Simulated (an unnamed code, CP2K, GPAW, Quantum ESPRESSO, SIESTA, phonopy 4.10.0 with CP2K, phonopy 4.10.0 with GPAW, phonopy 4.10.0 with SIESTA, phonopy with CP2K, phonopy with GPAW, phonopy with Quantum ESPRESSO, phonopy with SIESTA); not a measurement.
# HfGe (Pm-3m): modes at Γ in several programs, part 2 of 2

Aim: the zone-centre modes of HfGe (Pm-3m) from the forces on displaced atoms, in more than one program.

Quantum ESPRESSO 7.5; DFT LDA, plane waves, GBRV ultrasoft pseudopotentials (first level; the others are named where they enter).

So far, highest optical zone-centre mode (no LO-TO term) (cm⁻¹): step 5 (force constants by phonopy, Quantum ESPRESSO LDA (own cell)) 157.

The structure was built from a prototype and need not be the compound's stable phase.

## (7) From forces to phonons, GPAW LDA

Level of this step: DFT LDA, scalar-relativistic, plane waves, GPAW PAW setups (phonopy 4.10.0 with GPAW).

The input, phonons.py:

```python
import numpy as np
import phonopy

ph = phonopy.load('phonopy_disp.yaml', produce_fc=False, is_nac=False)
f = np.load('forces.npy')
ph.forces = f - f.mean(axis=1, keepdims=True)
ph.produce_force_constants()
ph.symmetrize_force_constants()
ph.run_qpoints([[0, 0, 0]])
print('THz', np.round(ph.qpoints.frequencies[0], 3))
ph.set_irreps([0, 0, 0], degeneracy_tolerance=0.05)
ph.show_irreps()
```

Command:

```console
$ python phonons.py
```

What it wrote:

```text
THz [-0.     0.     0.     4.756  4.756  4.756]

-------------------------------
  Irreducible representations
-------------------------------
q-point: [0. 0. 0.]
Point group: m-3m
Point group at q-point: m-3m

Original rotation matrices:

     1         2         3         4         5         6
 --------  --------  --------  --------  --------  --------
  1  0  0  -1  0  0   0 -1  0   0  1  0  -1  0  0   1  0  0
  0  1  0   0 -1  0   1  0  0  -1  0  0   0 -1  0   0  1  0
  0  0  1   0  0 -1   0  0  1   0  0 -1   0  0  1   0  0 -1

     7         8         9        10        11        12
 --------  --------  --------  --------  --------  --------
  0  1  0   0 -1  0   1  0  0  -1  0  0   0 -1  0   0  1  0
 -1  0  0   1  0  0   0 -1  0   0  1  0  -1  0  0   1  0  0
  0  0  1   0  0 -1   0  0 -1   0  0  1   0  0 -1   0  0  1

    13        14        15        16        17        18
 --------  --------  --------  --------  --------  --------
 -1  0  0   1  0  0   0  1  0   0 -1  0   0  0  1   0  0 -1
  0  1  0   0 -1  0   1  0  0  -1  0  0   1  0  0  -1  0  0
  0  0 -1   0  0  1   0  0 -1   0  0  1   0  1  0   0 -1  0

    19        20        21        22        23        24
 --------  --------  --------  --------  --------  --------
  0  0  1   0  0 -1   0  0  1   0  0 -1   0  0  1   0  0 -1
  0 -1  0   0  1  0  -1  0  0   1  0  0   0  1  0   0 -1  0
  1  0  0  -1  0  0   0 -1  0   0  1  0  -1  0  0   1  0  0

    25        26        27        28        29        30
 --------  --------  --------  --------  --------  --------
  0  0 -1   0  0  1   0  0 -1   0  0  1   0  0 -1   0  0  1
  1  0  0  -1  0  0   0 -1  0   0  1  0  -1  0  0   1  0  0
  0 -1  0   0  1  0  -1  0  0   1  0  0   0  1  0   0 -1  0

    31        32        33        34        35        36
 --------  --------  --------  --------  --------  --------
  0  0 -1   0  0  1   0  1  0   0 -1  0   1  0  0  -1  0  0
[...]
37        38        39        40        41        42
 --------  --------  --------  --------  --------  --------
[...]
43        44        45        46        47        48
 --------  --------  --------  --------  --------  --------
[...]
Transformation matrix:

 1.000  0.000  0.000
 0.000  1.000  0.000
 0.000  0.000  1.000

Rotation matrices after transformation matrix:

     E         i        C4        S4       C4^2       sgh
 --------  --------  --------  --------  --------  --------
[...]
C4        S4       C4^2       sgh       C2        sgd
 --------  --------  --------  --------  --------  --------
[...]
C4^2       sgh       C2        sgd       C3        S6
 --------  --------  --------  --------  --------  --------
[...]
C2        sgd       C3        S6        C4        S4
 --------  --------  --------  --------  --------  --------
[...]
C3        S6        C2        sgd       C3        S6
 --------  --------  --------  --------  --------  --------
[...]
C4        S4        C3        S6        C4        S4
 --------  --------  --------  --------  --------  --------
[...]
0  1  0   0 -1  0   0  0  1   0  0 -1   0  0  1   0  0 -1
  1  0  0  -1  0  0   1  0  0  -1  0  0   0 -1  0   0  1  0

    C3        S6        C2        sgd       C3        S6
 --------  --------  --------  --------  --------  --------
  0 -1  0   0  1  0  -1  0  0   1  0  0   0 -1  0   0  1  0
  0  0  1   0  0 -1   0  0  1   0  0 -1   0  0 -1   0  0  1
 -1  0  0   1  0  0   0  1  0   0 -1  0   1  0  0  -1  0  0

    C2        sgd       C3        S6        C4        S4
 --------  --------  --------  --------  --------  --------
 -1  0  0   1  0  0   0  1  0   0 -1  0   1  0  0  -1  0  0
  0  0 -1   0  0  1   0  0 -1   0  0  1   0  0 -1   0  0  1
  0 -1  0   0  1  0  -1  0  0   1  0  0   0  1  0   0 -1  0

Character table:

  1 (  -0.000): T1u
    ( 3,   0.0) ( 3, 180.0) ( 1,   0.0) ( 1, 180.0) ( 1, 180.0) ( 1,   0.0)
    ( 1,   0.0) ( 1, 180.0) ( 1, 180.0) ( 1,   0.0) ( 1, 180.0) ( 1,   0.0)
    ( 1, 180.0) ( 1,   0.0) ( 1, 180.0) ( 1,   0.0) ( 0,   0.0) ( 0,   0.0)
    ( 1, 180.0) ( 1,   0.0) ( 0,   0.0) ( 0,   0.0) ( 1,   0.0) ( 1, 180.0)
    ( 0,   0.0) ( 0,   0.0) ( 1, 180.0) ( 1,   0.0) ( 0,   0.0) ( 0,   0.0)
    ( 1,   0.0) ( 1, 180.0) ( 0,   0.0) ( 0,   0.0) ( 1,   0.0) ( 1, 180.0)
    ( 0,   0.0) ( 0,   0.0) ( 1, 180.0) ( 1,   0.0) ( 0,   0.0) ( 0,   0.0)
    ( 1, 180.0) ( 1,   0.0) ( 0,   0.0) ( 0,   0.0) ( 1,   0.0) ( 1, 180.0)

  4 (   4.756): T1u
    ( 3,   0.0) ( 3, 180.0) ( 1,   0.0) ( 1, 180.0) ( 1, 180.0) ( 1,   0.0)
    ( 1,   0.0) ( 1, 180.0) ( 1, 180.0) ( 1,   0.0) ( 1, 180.0) ( 1,   0.0)
    ( 1, 180.0) ( 1,   0.0) ( 1, 180.0) ( 1,   0.0) ( 0,   0.0) ( 0,   0.0)
    ( 1, 180.0) ( 1,   0.0) ( 0,   0.0) ( 0,   0.0) ( 1,   0.0) ( 1, 180.0)
    ( 0,   0.0) ( 0,   0.0) ( 1, 180.0) ( 1,   0.0) ( 0,   0.0) ( 0,   0.0)
    ( 1,   0.0) ( 1, 180.0) ( 0,   0.0) ( 0,   0.0) ( 1,   0.0) ( 1, 180.0)
    ( 0,   0.0) ( 0,   0.0) ( 1, 180.0) ( 1,   0.0) ( 0,   0.0) ( 0,   0.0)
    ( 1, 180.0) ( 1,   0.0) ( 0,   0.0) ( 0,   0.0) ( 1,   0.0) ( 1, 180.0)
```

Worked out from the results:

```
highest optical zone-centre mode (no LO-TO term) : 158.7 cm⁻¹
lowest optical zone-centre mode                  : 158.7 cm⁻¹
```

No LO-TO term; unit eigenvectors of the mass-weighted matrix. The modes at Γ (shares of kinetic energy by element, %):

```tsv
mode	frequency (cm⁻¹)	symmetry	Hf %	Ge %
1	0.0	T1u	71	29
2	0.0	T1u	71	29
3	0.0	T1u	71	29
4	158.7	T1u	29	71
5	158.7	T1u	29	71
6	158.7	T1u	29	71
```

The highest optical mode goes from 157.4 cm⁻¹ in the first level to 158.7 cm⁻¹ in the same cell.

## (8) The two compared: Quantum ESPRESSO LDA GBRV ultrasoft 45 (own cell) and GPAW LDA 600

Modes are matched by rank at each shared wavevector, so modes of unlike symmetry can be paired where their order differs.

Worked out from the results:

```yaml
root_mean_square_difference: 1.26 cm⁻¹
largest_difference: 1.26 cm⁻¹
```

Mode numbers are those of the first run; the acoustic modes at Γ are left out. Frequencies side by side, by row:

```tsv
q (reciprocal lattice)	mode	Quantum ESPRESSO LDA GBRV ultrasoft 45 (own cell) (cm⁻¹)	GPAW LDA 600 (cm⁻¹)
0 0 0	4	157.4	158.7
0 0 0	5	157.4	158.7
0 0 0	6	157.4	158.7
```

The largest difference on the solved modes is 1.26 cm⁻¹, 0.80 % of the first level's highest frequency.

## (9) Forces on displaced atoms, SIESTA LDA TZP

Strictly confined atomic orbitals (TZP) keep the basis small; forces then carry an error of the basis and a ripple from the real-space grid.

This step: DFT LDA, numerical atomic orbitals (TZP), PseudoDojo norm-conserving pseudopotentials converted to PSML (SIESTA 5.4.2).

The input, forces.py:

```python
import os
import numpy as np
from ase.io import read, write
from ase.units import Rydberg
from ase.calculators.siesta import Siesta
from ase.calculators.siesta.parameters import Species
from glob import glob

def calculator(label):
    return Siesta(label='siesta', directory=label, command='mpirun -n 4 siesta < PREFIX.fdf > PREFIX.out', xc='PW92', basis_set='TZP',
                  energy_shift=0.01 * Rydberg, mesh_cutoff=800 * Rydberg, spin='non-polarized', pseudo_path=os.path.abspath('pseudo'), symlink_pseudos=True,
                  species=[Species(symbol=e, basis_set='TZP', pseudopotential=e + '.psml') for e in ['Hf', 'Ge']],
                  fdf_arguments={'kgrid.MonkhorstPack': ['12 0 0 0.0', '0 12 0 0.0', '0 0 12 0.0'], 'SCF.DM.Tolerance': 1e-6, 'MaxSCFIterations': 200, 'SCF.MustConverge': True,
                                 'ElectronicTemperature': '0.1 eV', 'SCF.Mixer.Weight': 0.2, 'SCF.Mixer.History': 8, 'Diag.ParallelOverK': True,
                                 'Grid.CellSampling': ['0.5 0.5 0.0', '0.5 0.0 0.5', '0.0 0.5 0.5']})

forces = []
for name in sorted(glob('POSCAR-*')):
    atoms = read(name, format='vasp')
    atoms.calc = calculator(name.replace('POSCAR', 'disp'))
    forces.append(atoms.get_forces())
    print(name, 'energy', round(atoms.get_potential_energy(), 6), 'eV  largest force', round(float(abs(forces[-1]).max()), 5), 'eV/A', flush=True)
np.save('forces.npy', np.array(forces))
```

The input, POSCAR:

```
Hf Ge
 1.0000000000000000
     3.2783486000000011    0.0000000000000000    0.0000000000000000
     0.0000000000000000    3.2783486000000011    0.0000000000000000
     0.0000000000000000    0.0000000000000000    3.2783486000000011
 Hf  Ge 
   1   1
Direct
  0.0000000000000000  0.0000000000000000  0.0000000000000000
  0.5000000000000000  0.5000000000000000  0.5000000000000000
```

The input, displace.py:

```python
import phonopy
from phonopy.interface.calculator import read_crystal_structure, write_supercells_with_displacements

cell, info = read_crystal_structure('POSCAR', interface_mode='vasp')
ph = phonopy.Phonopy(cell, supercell_matrix=[1, 1, 1], primitive_matrix='P')
ph.generate_displacements(distance=0.02)
write_supercells_with_displacements('vasp', ph.supercell, ph.supercells_with_displacements)
ph.save('phonopy_disp.yaml')
print(len(ph.supercells_with_displacements), 'displaced supercells of', len(ph.supercell), 'atoms')
```

Command:

```console
$ python displace.py
$ python forces.py
```

What it wrote:

```text
POSCAR-001 energy -3963.344471 eV  largest force 0.10282 eV/A
POSCAR-002 energy -3963.344475 eV  largest force 0.10303 eV/A
```

Worked out from the results:

- net force left over, by displaced cell: 3.10e-4, 5.20e-4 eV/Å

The largest force component is 0.10 eV/Å.

## (10) From forces to phonons, SIESTA LDA TZP

phonons.py is that of step 7.

Command:

```console
$ python phonons.py
```

What it wrote:

```text
THz [-0.     0.     0.     4.931  4.931  4.931]

-------------------------------
  Irreducible representations
-------------------------------
q-point: [0. 0. 0.]
Point group: m-3m
Point group at q-point: m-3m

Original rotation matrices:

     1         2         3         4         5         6
 --------  --------  --------  --------  --------  --------
  1  0  0  -1  0  0   0 -1  0   0  1  0  -1  0  0   1  0  0
  0  1  0   0 -1  0   1  0  0  -1  0  0   0 -1  0   0  1  0
  0  0  1   0  0 -1   0  0  1   0  0 -1   0  0  1   0  0 -1

     7         8         9        10        11        12
 --------  --------  --------  --------  --------  --------
[...]
13        14        15        16        17        18
 --------  --------  --------  --------  --------  --------
[...]
37        38        39        40        41        42
[...]
43        44        45        46        47        48
[...]
Transformation matrix:

 1.000  0.000  0.000
 0.000  1.000  0.000
 0.000  0.000  1.000

[...]
C4        S4       C4^2       sgh       C2        sgd
[...]
C4^2       sgh       C2        sgd       C3        S6
[...]
C2        sgd       C3        S6        C4        S4
[...]
C3        S6        C2        sgd       C3        S6
[...]
C4        S4        C3        S6        C4        S4
[...]
C3        S6        C2        sgd       C3        S6
 --------  --------  --------  --------  --------  --------
[...]
C2        sgd       C3        S6        C4        S4
 --------  --------  --------  --------  --------  --------
[...]
0  0 -1   0  0  1   0  0 -1   0  0  1   0  0 -1   0  0  1
  0 -1  0   0  1  0  -1  0  0   1  0  0   0  1  0   0 -1  0

Character table:

  1 (  -0.000): T1u
    ( 3,   0.0) ( 3, 180.0) ( 1,   0.0) ( 1, 180.0) ( 1, 180.0) ( 1,   0.0)
    ( 1,   0.0) ( 1, 180.0) ( 1, 180.0) ( 1,   0.0) ( 1, 180.0) ( 1,   0.0)
    ( 1, 180.0) ( 1,   0.0) ( 1, 180.0) ( 1,   0.0) ( 0,   0.0) ( 0,   0.0)
[...]
4 (   4.931): T1u
[...]
( 0,   0.0) ( 0,   0.0) ( 1, 180.0) ( 1,   0.0) ( 0,   0.0) ( 0,   0.0)
    ( 1, 180.0) ( 1,   0.0) ( 0,   0.0) ( 0,   0.0) ( 1,   0.0) ( 1, 180.0)
```

Numbers from this step:

```yaml
highest_optical_zone_centre_mode_no_lo_to_term: 164.5 cm⁻¹
lowest_optical_zone_centre_mode: 164.5 cm⁻¹
```

No LO-TO term; unit eigenvectors of the mass-weighted matrix. Modes at Γ, with each element's share of the kinetic energy:

```tsv
mode	frequency (cm⁻¹)	symmetry	Hf %	Ge %
1	0.0	T1u	71	29
2	0.0	T1u	71	29
3	0.0	T1u	71	29
4	164.5	T1u	29	71
5	164.5	T1u	29	71
6	164.5	T1u	29	71
```

The highest optical mode goes from 157 cm⁻¹ in the first level to 164 cm⁻¹ in the same cell.

## (11) The two compared: Quantum ESPRESSO LDA GBRV ultrasoft 45 (own cell) and SIESTA LDA TZP

Numbers from this step:

```yaml
root_mean_square_difference: 7.08 cm⁻¹
largest_difference: 7.08 cm⁻¹
```

Optical modes, paired by symmetry label. Frequencies side by side, by row:

```tsv
q (reciprocal lattice)	mode	Quantum ESPRESSO LDA GBRV ultrasoft 45 (own cell) (cm⁻¹)	SIESTA LDA TZP (cm⁻¹)
0 0 0	4	157.4	164.5
0 0 0	5	157.4	164.5
0 0 0	6	157.4	164.5
```

The largest difference on the solved modes is 7.1 cm⁻¹, 4.5 % of the first level's highest frequency, on a mode that goes from 157 to 164 cm⁻¹.

## (12) Displaced cells, CP2K LDA DZVP-MOLOPT-SR-GTH

Gaussian orbitals (DZVP-MOLOPT-SR-GTH) carry the states and a plane-wave grid the density; both limit the forces.

This step: DFT LDA, Gaussian and plane waves, DZVP-MOLOPT-SR-GTH basis, GTH pseudopotentials (CP2K 2026.2).

The input, forces.py:

```python
import os
import numpy as np
from ase.io import read, write
from ase.units import Rydberg
from ase.calculators.cp2k import CP2K
from glob import glob

INP = '''&FORCE_EVAL
 &DFT
  &XC
   &XC_FUNCTIONAL PADE
   &END
  &END
  &MGRID
   REL_CUTOFF 60
  &END
  &QS
   EPS_DEFAULT 1E-12
  &END
  &KPOINTS
   SCHEME MONKHORST-PACK 12 12 12
   GAMMA_CENTERED T
  &END
  &SCF
   EPS_SCF 2E-8
   SCF_GUESS ATOMIC
   ADDED_MOS 8
   &DIAGONALIZATION
   &END
   &MIXING
    METHOD BROYDEN_MIXING
    ALPHA 0.2
    NBUFFER 10
   &END
   &SMEAR
    METHOD FERMI_DIRAC
    ELECTRONIC_TEMPERATURE 1160
   &END
  &END
 &END
&END'''

def calculator(label):
    return CP2K(command='mpirun -n 4 cp2k.psmp -s', label=label, xc=None, basis_set='DZVP-MOLOPT-SR-GTH', basis_set_file='BASIS_MOLOPT',
                potential_file='GTH_POTENTIALS', pseudo_potential='GTH-PADE', cutoff=800 * Rydberg, max_scf=200,
                stress_tensor=False, print_level='MEDIUM', inp=INP)

forces = []
for name in sorted(glob('POSCAR-*')):
    atoms = read(name, format='vasp')
    atoms.calc = calculator(name.replace('POSCAR', 'disp'))
    forces.append(atoms.get_forces())
    print(name, 'energy', round(atoms.get_potential_energy(), 6), 'eV  largest force', round(float(abs(forces[-1]).max()), 5), 'eV/A', flush=True)
    atoms.calc.close()
np.save('forces.npy', np.array(forces))
```

POSCAR is that of step 9.

displace.py is that of step 9.

Command:

```console
$ python displace.py
$ python forces.py
```

What it wrote:

```text
POSCAR-001 energy -1458.649478 eV  largest force 0.08074 eV/A
POSCAR-002 energy -1458.649478 eV  largest force 0.08074 eV/A
```

Worked out from the results:

```
net force left over, by displaced cell : 0, 0 eV/Å
```

The largest force component is 0.081 eV/Å.

## (13) From forces to phonons, CP2K LDA DZVP-MOLOPT-SR-GTH

phonons.py is that of step 10.

Command:

```console
$ python phonons.py
```

What it wrote:

```text
THz [-0.    -0.    -0.     4.372  4.372  4.372]

-------------------------------
  Irreducible representations
-------------------------------
q-point: [0. 0. 0.]
Point group: m-3m
Point group at q-point: m-3m

Original rotation matrices:

     1         2         3         4         5         6
 --------  --------  --------  --------  --------  --------
  1  0  0  -1  0  0   0 -1  0   0  1  0  -1  0  0   1  0  0
  0  1  0   0 -1  0   1  0  0  -1  0  0   0 -1  0   0  1  0
  0  0  1   0  0 -1   0  0  1   0  0 -1   0  0  1   0  0 -1

     7         8         9        10        11        12
 --------  --------  --------  --------  --------  --------
[...]
13        14        15        16        17        18
 --------  --------  --------  --------  --------  --------
[...]
37        38        39        40        41        42
[...]
43        44        45        46        47        48
[...]
Transformation matrix:

 1.000  0.000  0.000
 0.000  1.000  0.000
 0.000  0.000  1.000

[...]
C4        S4       C4^2       sgh       C2        sgd
[...]
C4^2       sgh       C2        sgd       C3        S6
[...]
C2        sgd       C3        S6        C4        S4
[...]
C3        S6        C2        sgd       C3        S6
[...]
C4        S4        C3        S6        C4        S4
[...]
C3        S6        C2        sgd       C3        S6
 --------  --------  --------  --------  --------  --------
[...]
C2        sgd       C3        S6        C4        S4
 --------  --------  --------  --------  --------  --------
[...]
0  0 -1   0  0  1   0  0 -1   0  0  1   0  0 -1   0  0  1
  0 -1  0   0  1  0  -1  0  0   1  0  0   0  1  0   0 -1  0

Character table:

  1 (  -0.000): T1u
    ( 3,   0.0) ( 3, 180.0) ( 1,   0.0) ( 1, 180.0) ( 1, 180.0) ( 1,   0.0)
    ( 1,   0.0) ( 1, 180.0) ( 1, 180.0) ( 1,   0.0) ( 1, 180.0) ( 1,   0.0)
    ( 1, 180.0) ( 1,   0.0) ( 1, 180.0) ( 1,   0.0) ( 0,   0.0) ( 0,   0.0)
[...]
4 (   4.372): T1u
[...]
( 0,   0.0) ( 0,   0.0) ( 1, 180.0) ( 1,   0.0) ( 0,   0.0) ( 0,   0.0)
    ( 1, 180.0) ( 1,   0.0) ( 0,   0.0) ( 0,   0.0) ( 1,   0.0) ( 1, 180.0)
```

Numbers from this step:

```
highest optical zone-centre mode (no LO-TO term) : 145.8 cm⁻¹
lowest optical zone-centre mode                  : 145.8 cm⁻¹
```

No LO-TO term; unit eigenvectors of the mass-weighted matrix. Modes at Γ, with each element's share of the kinetic energy:

```tsv
mode	frequency (cm⁻¹)	symmetry	Hf %	Ge %
1	0.0	T1u	71	29
2	0.0	T1u	71	29
3	0.0	T1u	71	29
4	145.8	T1u	29	71
5	145.8	T1u	29	71
6	145.8	T1u	29	71
```

The highest optical mode goes from 157 cm⁻¹ in the first level to 146 cm⁻¹ in the same cell.

## (14) The two compared: Quantum ESPRESSO LDA GBRV ultrasoft 45 (own cell) and CP2K LDA DZVP-MOLOPT-SR-GTH 800

Numbers from this step:

* root-mean-square difference: 11.57 cm⁻¹
* largest difference: 11.57 cm⁻¹

Optical modes, paired by symmetry label. Frequencies side by side, by row:

```tsv
q (reciprocal lattice)	mode	Quantum ESPRESSO LDA GBRV ultrasoft 45 (own cell) (cm⁻¹)	CP2K LDA DZVP-MOLOPT-SR-GTH 800 (cm⁻¹)
0 0 0	4	157.4	145.8
0 0 0	5	157.4	145.8
0 0 0	6	157.4	145.8
```

The largest difference on the solved modes is 11.6 cm⁻¹, 7.4 % of the first level's highest frequency, on a mode that goes from 157 to 146 cm⁻¹.

## (15) All levels side by side

Results are set side by side.

Optical modes at the zone centre, no LO-TO term. Levels:

```tsv
level	volume (Å³/atom)	highest (cm⁻¹)	median (cm⁻¹)	lowest optical (cm⁻¹)	imaginary modes
Quantum ESPRESSO LDA GBRV ultrasoft 45 (own cell)	17.62	157.4	157.4	157.4	0
GPAW LDA 600	17.62	158.7	158.7	158.7	0
SIESTA LDA TZP	17.62	164.5	164.5	164.5	0
CP2K LDA DZVP-MOLOPT-SR-GTH 800	17.62	145.8	145.8	145.8	0
```

The highest mode spans 145.8 to 164.5 cm⁻¹ over the rows.

## (16) Results

| Quantity | Value |
| --- | --- |
| space group after relaxation | Pm-3m |
| highest and lowest optical mode, Quantum ESPRESSO LDA GBRV ultrasoft 45 (own cell) | 157 and 157 cm⁻¹ |
| highest and lowest optical mode, GPAW LDA 600 | 159 and 159 cm⁻¹ |
| highest and lowest optical mode, SIESTA LDA TZP | 164 and 164 cm⁻¹ |
| highest and lowest optical mode, CP2K LDA DZVP-MOLOPT-SR-GTH 800 | 146 and 146 cm⁻¹ |
| highest optical zone-centre mode (no LO-TO term) (first level) | 157.4 cm⁻¹ |

In words: With Quantum ESPRESSO LDA the optical modes of HfGe at the zone centre lie at 157 cm⁻¹, so it is stable at Γ. In the first level's cell, GPAW LDA 600 misses Quantum ESPRESSO LDA GBRV ultrasoft 45 by 0.80 %, and CP2K LDA DZVP-MOLOPT-SR-GTH 800, the farthest, misses it by 7.4 % of its highest frequency (root mean square). Of the further levels GPAW LDA 600 and SIESTA LDA TZP stand closest, 3.7 % apart by the same measure. The levels ran on unlike k meshes (12×12×12 and 14×14×14), which enters the differences in a metal. Where modes are paired by rank, a crossing of modes can hide larger changes than these shares show. No row of the table has an imaginary mode at the zone centre; other wavevectors were not solved. These are harmonic frequencies at zero temperature: anharmonic shifts and linewidths and thermal expansion are left out. Spin-orbit coupling is left out, which can matter for the heavy elements here. In a metal the frequencies hang on the k mesh and the smearing, most of all near Kohn anomalies. The unnamed code's run uses PAW files made for PBE under another functional. The structure is a hypothetical one, built on a prototype. The electrons are smeared by 0.0999611 and 0.1 eV in the forces, which acts like an electron temperature; in a metal or semimetal, modes can move by several per cent with it and with the k mesh.

[Host names and launcher messages were left out of these logs when they were recorded.]

[Logs are printed without paths, hosts, clocks, repeated set-up lines and the standing remarks that a program may print on its own settings, such as how far it seeks lower states.]

[Hosts, paths, dates, database ids (printed as entryN), source tags and the programs' standing remarks are cut or masked in the printed files.]
